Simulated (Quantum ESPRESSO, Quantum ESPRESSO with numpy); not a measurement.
# Al7GaAs8 (alloy, x = 0.125, one random ordering in a cell of 16 atoms, cell built by hand): band edges, effective masses and transport

Wanted: the gap, valleys, effective masses and constant-relaxation-time transport of Al7GaAs8 (alloy, x = 0.125, one random ordering in a cell of 16 atoms, cell built by hand).

Method: DFT PBEsol, scalar-relativistic, plane waves, GBRV ultrasoft pseudopotentials, in Quantum ESPRESSO 7.5.

Report form: the programs' logs are mostly left out.

The structure was built from a prototype and need not be the compound's stable phase.

## Step 1: The starting structure

It takes space group F-43m (No. 216, cubic). Conventional cell: a = 11.320 Å, b = 11.320 Å, c = 11.320 Å, α = 90.00°, β = 90.00°, γ = 90.00°. Nearest to Al lie 4 As at 2.45 Å. Nearest to Ga lie 4 As at 2.45 Å. Nearest to As lie 3 Al at 2.45 Å and 1 Ga at 2.45 Å. Nearest to As lie 4 Al at 2.45 Å. Farther neighbours are not listed.

As a file:

```cif
data_structure
_symmetry_space_group_name_H-M 'P 1'
_symmetry_Int_Tables_number 1
_cell_length_a 8.0044
_cell_length_b 8.0044
_cell_length_c 8.0044
_cell_angle_alpha 60.000
_cell_angle_beta 60.000
_cell_angle_gamma 60.000
_cell_volume 362.64
loop_
_atom_site_label
_atom_site_type_symbol
_atom_site_fract_x
_atom_site_fract_y
_atom_site_fract_z
_atom_site_occupancy
Al1 Al 0.75000 0.75000 0.25000 1
Al2 Al 0.75000 0.25000 0.25000 1
Ga3 Ga 0.25000 0.25000 0.25000 1
Al4 Al 0.25000 0.75000 0.25000 1
Al5 Al 0.75000 0.25000 0.75000 1
Al6 Al 0.75000 0.75000 0.75000 1
Al7 Al 0.25000 0.75000 0.75000 1
Al8 Al 0.25000 0.25000 0.75000 1
As9 As 0.62500 0.12500 0.12500 1
As10 As 0.62500 0.62500 0.12500 1
As11 As 0.12500 0.62500 0.12500 1
As12 As 0.12500 0.12500 0.12500 1
As13 As 0.62500 0.62500 0.62500 1
As14 As 0.62500 0.12500 0.62500 1
As15 As 0.12500 0.12500 0.62500 1
As16 As 0.12500 0.62500 0.62500 1
```

## Step 2: A first look on a coarse mesh

A cheap first run: it tells metal from semiconductor and sets the mesh and the occupations of what follows.

File probe.in:

```
&CONTROL
  calculation = 'scf'
  prefix      = 'x'
  outdir      = './tmp'
  pseudo_dir  = './pseudo'
  tprnfor     = .true.
  tstress     = .true.
  verbosity   = 'high'
/
&SYSTEM
  ibrav       = 0
  nat         = 16
  ntyp        = 3
  ecutwfc     = 45.0
  ecutrho     = 270.0
  occupations = 'smearing'
  smearing    = 'gaussian'
  degauss     = 0.01
/
&ELECTRONS
  conv_thr         = 1.0d-07
  mixing_beta      = 0.7
  electron_maxstep = 100
/
ATOMIC_SPECIES
 Al     26.9815  Al.upf
 Ga     69.7230  Ga.upf
 As     74.9216  As.upf
CELL_PARAMETERS angstrom
     0.000000000    5.660000000    5.660000000
     5.660000000    0.000000000    5.660000000
     5.660000000    5.660000000    0.000000000
ATOMIC_POSITIONS crystal
 Al     0.750000000   0.750000000   0.250000000
 Al     0.750000000   0.250000000   0.250000000
 Ga     0.250000000   0.250000000   0.250000000
 Al     0.250000000   0.750000000   0.250000000
 Al     0.750000000   0.250000000   0.750000000
 Al     0.750000000   0.750000000   0.750000000
 Al     0.250000000   0.750000000   0.750000000
 Al     0.250000000   0.250000000   0.750000000
 As     0.625000000   0.125000000   0.125000000
 As     0.625000000   0.625000000   0.125000000
 As     0.125000000   0.625000000   0.125000000
 As     0.125000000   0.125000000   0.125000000
 As     0.625000000   0.625000000   0.625000000
 As     0.625000000   0.125000000   0.625000000
 As     0.125000000   0.125000000   0.625000000
 As     0.125000000   0.625000000   0.625000000
K_POINTS automatic
 4 4 4 0 0 0
```

Run with:

```console
> OMP_NUM_THREADS=1 mpirun -n 4 pw.x -nk 4 -in probe.in > probe.out
```

The job ended after 63 s (4 MPI ranks of Arm Neoverse V2, shared host; peak memory 0.39 GiB).

This step gave:

```
free energy                  : -10639.5360 eV
energy per atom              : -664.9710 eV
volume per atom              : 22.67 Å³
pressure                     : 0.669 GPa
gap on the ground-state mesh : 1.199 eV
```

The cell starts near rest (0.7 GPa), and the mesh shows a gap of 1.20 eV.

## Step 3: Relaxing the structure

Band edges move by tens of meV for each per cent of volume, so cell and ions are relaxed before anything is read from the bands.

relax.in, as its differences from probe.in of step 2:

```diff
@@ -1,9 +1,11 @@
 &CONTROL
-  calculation = 'scf'
-  prefix      = 'x'
-  outdir      = './tmp'
-  pseudo_dir  = './pseudo'
-  tprnfor     = .true.
-  tstress     = .true.
-  verbosity   = 'high'
+  calculation   = 'vc-relax'
+  prefix        = 'x'
+  outdir        = './tmp'
+  pseudo_dir    = './pseudo'
+  tprnfor       = .true.
+  tstress       = .true.
+  forc_conv_thr = 2.0d-05
+  etot_conv_thr = 1.0d-07
+  nstep         = 40
 /
@@ -15,10 +17,14 @@
   ecutrho     = 270.0
-  occupations = 'smearing'
-  smearing    = 'gaussian'
-  degauss     = 0.01
+  occupations = 'fixed'
+  nbnd        = 42
 /
 &ELECTRONS
-  conv_thr         = 1.0d-07
+  conv_thr         = 1.0d-11
   mixing_beta      = 0.7
   electron_maxstep = 100
+/
+&IONS
+/
+&CELL
+  press_conv_thr = 0.1
 /
```

Run with:

```console
> OMP_NUM_THREADS=1 mpirun -n 4 pw.x -nk 4 -in relax.in > relax.out
```

Wall time 8.1 min (4 MPI ranks); peak memory 0.4 GiB; 32 min of CPU time.

The steps of the relaxation:

| step | energy less that of the first step (eV) | largest force (eV/Å) | volume (Å³) |
| --- | --- | --- | --- |
| 1 | 0.0000 | 0.0289 | 362.64 |
| 2 | -0.0043 | 0.0231 | 363.88 |
| 3 | -0.0068 | 0.0149 | 365.25 |
| 4 | -0.0072 | 0.0081 | 365.98 |
| 5 | -0.0072 | 0.0062 | 365.99 |
| 6 | -0.0072 | 0.0040 | 365.98 |
| 7 | -0.0072 | 0.0007 | 365.96 |
| 8 | -0.0072 | 0.0003 | 365.95 |
| 9 | -0.0085 | 0.0003 | 365.95 |

| conventional cell, symmetrised | before | after | change |
| --- | --- | --- | --- |
| a (Å) | 11.320 | 11.354 | +0.3 % |
| b (Å) | 11.320 | 11.354 | +0.3 % |
| c (Å) | 11.320 | 11.354 | +0.3 % |
| volume (Å³/atom) | 22.67 | 22.87 | +0.9 % |

Numbers from this step:

```
free energy                  : -10639.5445 eV
energy per atom              : -664.9715 eV
volume per atom              : 22.87 Å³
pressure                     : 0.001 GPa
gap on the ground-state mesh : 1.175 eV
```

The relaxation ends with a largest force of 2.9e-4 eV/Å.

## Step 4: Ground state

The self-consistent density of the unstrained cell, on which its band runs build.

File scf.in:

```
&CONTROL
  calculation = 'scf'
  prefix      = 'x'
  outdir      = './tmp'
  pseudo_dir  = './pseudo'
  tprnfor     = .true.
  tstress     = .true.
/
&SYSTEM
  ibrav       = 0
  nat         = 16
  ntyp        = 3
  ecutwfc     = 45.0
  ecutrho     = 270.0
  occupations = 'fixed'
  nbnd        = 42
/
&ELECTRONS
  conv_thr         = 1.0d-12
  mixing_beta      = 0.7
  electron_maxstep = 100
/
ATOMIC_SPECIES
 Al     26.9815  Al.upf
 Ga     69.7230  Ga.upf
 As     74.9216  As.upf
CELL_PARAMETERS angstrom
     0.000000000    5.677159484    5.677159484
     5.677159484    0.000000000    5.677159484
     5.677159484    5.677159484    0.000000000
ATOMIC_POSITIONS crystal
 Al     0.749787378   0.749787378   0.250212622
 Al     0.749787378   0.250212622   0.250212622
 Ga     0.250000000   0.250000000   0.250000000
 Al     0.250212622   0.749787378   0.250212622
 Al     0.749787378   0.250212622   0.749787378
 Al     0.750000000   0.750000000   0.750000000
 Al     0.250212622   0.749787378   0.749787378
 Al     0.250212622   0.250212622   0.749787378
 As     0.625440812   0.124853063   0.124853063
 As     0.625011121   0.625011121   0.124966636
 As     0.124853063   0.625440812   0.124853063
 As     0.124853063   0.124853063   0.124853063
 As     0.625011121   0.625011121   0.625011121
 As     0.625011121   0.124966636   0.625011121
 As     0.124853063   0.124853063   0.625440812
 As     0.124966636   0.625011121   0.625011121
K_POINTS automatic
 4 4 4 0 0 0
```

Run with:

```console
> OMP_NUM_THREADS=1 mpirun -n 4 pw.x -nk 4 -in scf.in > scf.out
```

It took 84 s on 4 MPI ranks; peak memory 0.39 GiB.

At this level the gap is 1.18 eV on the k-mesh of the self-consistent run, which can miss the band edges.

## Step 5: Band mesh and path

Transport needs the bands over the whole zone. They are solved at fixed density on 8×8×8 points, with empty bands.

nscf.in, as its differences from scf.in of step 4:

```diff
@@ -1,3 +1,4 @@
 &CONTROL
-  calculation = 'scf'
+  verbosity = 'high'
+  calculation = 'nscf'
   prefix      = 'x'
@@ -5,6 +6,5 @@
   pseudo_dir  = './pseudo'
-  tprnfor     = .true.
-  tstress     = .true.
 /
 &SYSTEM
+  nbnd = 62
   ibrav       = 0
@@ -15,5 +15,6 @@
   occupations = 'fixed'
-  nbnd        = 42
 /
 &ELECTRONS
+  diago_full_acc = .true.
+  diago_thr_init = 1.0d-9
   conv_thr         = 1.0d-12
@@ -48,2 +49,2 @@
 K_POINTS automatic
- 4 4 4 0 0 0
+ 8 8 8 0 0 0
```

Run with:

```console
> OMP_NUM_THREADS=1 mpirun -n 4 pw.x -nk 4 -in nscf.in > nscf.out
```

Run time: 3.8 min. Hardware: 4 MPI ranks; peak memory 0.24 GiB; 15 min of CPU time.

This step gave:

```
gap on the band mesh : 1.175 eV
```

## Step 6: Bands along a path

Eigenvalues along a path through the zone show the dispersion between the points of the mesh.

A path through the symmetry points, for the eye.

bands.in, as its differences from nscf.in of step 5:

```diff
@@ -2,3 +2,3 @@
   verbosity = 'high'
-  calculation = 'nscf'
+  calculation = 'bands'
   prefix      = 'x'
@@ -48,3 +48,12 @@
  As     0.124966636   0.625011121   0.625011121
-K_POINTS automatic
- 8 8 8 0 0 0
+K_POINTS crystal
+ 50
+   0.000000000  0.000000000  0.000000000 1
+  -0.062500000 -0.062500000  0.000000000 1
+  -0.125000000 -0.125000000  0.000000000 1
+  -0.187500000 -0.187500000  0.000000000 1
+  -0.250000000 -0.250000000  0.000000000 1
+  -0.312500000 -0.312500000  0.000000000 1
+  -0.375000000 -0.375000000  0.000000000 1
+  -0.437500000 -0.437500000  0.000000000 1
+      [... 42 more points cut here ...]
```

Run with:

```console
> OMP_NUM_THREADS=1 mpirun -n 4 pw.x -nk 4 -in bands.in > bands.out
```

Run time: 6.5 min. Hardware: 4 MPI ranks; peak memory 0.24 GiB.

The electronic bands at the labelled points (eV, zero at the Fermi or highest occupied level of the dense run; v1 is the highest filled band, c1 the lowest empty one):

| point | v4 | v3 | v2 | v1 | c1 | c2 | c3 | c4 |
| --- | --- | --- | --- | --- | --- | --- | --- | --- |
| Γ | -0.85 | 0.00 | 0.00 | 0.00 | 1.18 | 1.34 | 1.34 | 1.34 |
| halfway | -0.90 | -0.89 | -0.52 | -0.52 | 1.61 | 2.31 | 2.41 | 2.41 |
| X | -0.97 | -0.93 | -0.93 | -0.92 | 2.34 | 2.46 | 3.05 | 3.26 |
| halfway | -1.19 | -1.10 | -1.09 | -0.70 | 2.48 | 2.60 | 2.93 | 3.31 |
| U | -1.43 | -1.34 | -1.30 | -0.48 | 2.60 | 2.76 | 2.86 | 3.42 |
| jump to K | -1.43 | -1.34 | -1.30 | -0.48 | 2.60 | 2.76 | 2.86 | 3.42 |
| halfway | -1.06 | -1.03 | -0.66 | -0.09 | 1.84 | 2.10 | 2.15 | 2.37 |
| Γ | -0.85 | 0.00 | 0.00 | 0.00 | 1.18 | 1.34 | 1.34 | 1.34 |
| halfway | -0.77 | -0.77 | -0.17 | -0.17 | 1.63 | 1.79 | 1.79 | 1.95 |
| L | -0.54 | -0.54 | -0.47 | -0.47 | 2.01 | 2.42 | 2.42 | 2.43 |
| halfway | -1.29 | -1.25 | -0.58 | -0.53 | 2.52 | 2.73 | 2.77 | 2.89 |
| W | -1.04 | -1.04 | -1.03 | -0.96 | 3.15 | 3.44 | 3.46 | 3.50 |
| halfway | -1.28 | -1.24 | -0.87 | -0.84 | 2.63 | 2.75 | 3.11 | 3.25 |
| X | -0.97 | -0.93 | -0.93 | -0.92 | 2.34 | 2.46 | 3.05 | 3.26 |

The path shows a direct gap of 1.18 eV (valence top at Γ, conduction bottom at Γ).

## Step 7: Effective masses

The curvature is taken from levels at small steps around each extremum, in 13 directions and at two step lengths.

Changes to bands.in since step 6:

```diff
@@ -49,11 +49,11 @@
 K_POINTS crystal
- 50
+ 106
    0.000000000  0.000000000  0.000000000 1
-  -0.062500000 -0.062500000  0.000000000 1
-  -0.125000000 -0.125000000  0.000000000 1
-  -0.187500000 -0.187500000  0.000000000 1
-  -0.250000000 -0.250000000  0.000000000 1
-  -0.312500000 -0.312500000  0.000000000 1
-  -0.375000000 -0.375000000  0.000000000 1
-  -0.437500000 -0.437500000  0.000000000 1
-      [... 42 more points cut here ...]
+   0.000000000  0.007228384  0.007228384 1
+   0.007228384  0.000000000  0.007228384 1
+   0.007228384  0.007228384  0.000000000 1
+   0.005111239  0.005111239  0.010222479 1
+  -0.005111239  0.005111239  0.000000000 1
+   0.005111239  0.010222479  0.005111239 1
+  -0.005111239  0.000000000  0.005111239 1
+      [... 98 more points cut here ...]
```

Elapsed: 9.7 min, on 4 MPI ranks; peak memory 0.24 GiB; 39 min of CPU time.

This step gave:

```
gap                             : 1.175 eV
least direct gap at the extrema : 1.175 eV
```

Principal masses from central differences at 0.008 and 0.03 1/Å; none where several bands meet, where no mass tensor could be fitted or where the gap at the point is too small for a parabola; 0.04 and 0.08 1/Å away from Γ, extrapolated to zero step, since the plane-wave count jumps with k. Band extrema:

| band | point | k1 | k2 | k3 | valleys in the zone | degeneracy | E - E_VBM (eV) | direct gap there (eV) | m1 (m_e) | m2 (m_e) | m3 (m_e) | DOS mass of one valley (m_e) | conductivity mass (m_e) | non-parabolicity (1/eV) |
| --- | --- | --- | --- | --- | --- | --- | --- | --- | --- | --- | --- | --- | --- | --- |
| conduction | Γ | 0 | 0 | 0 | 1 | 1 | 1.175 | 1.175 | 0.14 | 0.14 | 0.14 | 0.14 | 0.14 | - |
| valence | Γ | 0 | 0 | 0 | 1 | 3 | 0 | 1.175 | - | - | - | - | - | - |

Cartesian directions of the cell. Directional masses, by row:

| band | point | branch from the edge | offset from the edge (eV) | m along 100 (m_e) | m along 010 (m_e) | m along 001 (m_e) | m along 110 (m_e) | m along 101 (m_e) | m along 011 (m_e) | m along 111 (m_e) |
| --- | --- | --- | --- | --- | --- | --- | --- | --- | --- | --- |
| conduction | Γ | 1 | 0 | 0.14 | 0.14 | 0.14 | 0.14 | 0.14 | 0.14 | 0.14 |
| valence | Γ | 1 | 0 | 0.458 | 0.458 | 0.458 | 4.89 | 4.89 | 4.89 | 1.16 |
| valence | Γ | 2 | 0 | 0.458 | 0.458 | 0.458 | 0.458 | 0.458 | 0.458 | 1.16 |
| valence | Γ | 3 | 0 | 0.096 | 0.096 | 0.096 | 0.0807 | 0.0807 | 0.0807 | 0.0767 |

Band alignment, in eV, zero at the valence-band maximum:

|  | energy (eV) |
| --- | --- |
| conduction Γ | 1.18 |
| valence Γ | 0.00 |
| valence Γ | 0.00 |
| valence Γ | 0.00 |

The refined gap is 1.175 eV, within a few meV of the value on the ground-state mesh. The valence top is threefold here, which spin–orbit coupling would split.

## Step 8: Transport from the interpolated bands

Boltzmann transport with one relaxation time: doping only moves the chemical potential, and τ drops out of the Seebeck and Hall coefficients.

This step: DFT PBEsol, scalar-relativistic, plane waves, GBRV ultrasoft pseudopotentials (Quantum ESPRESSO with numpy post-processing).

Numbers from this step:

```
hole density-of-states mass at 300 K     : 1.64 m_e, all valleys
electron density-of-states mass at 300 K : 0.218 m_e, all valleys; rough where light
gap used                                 : 1.175 eV
```

(Part 1 of 2 ends here.)

[Launcher and loader lines and one remark on files are left out of these logs.]

[Logs are printed without paths, hosts, clocks, repeated set-up lines and the standing remarks that a program may print on its own settings, such as how far it seeks lower states.]

[Hosts, paths, dates, database ids (printed as entryN), source tags and the programs' standing remarks are cut or masked in the printed files.]
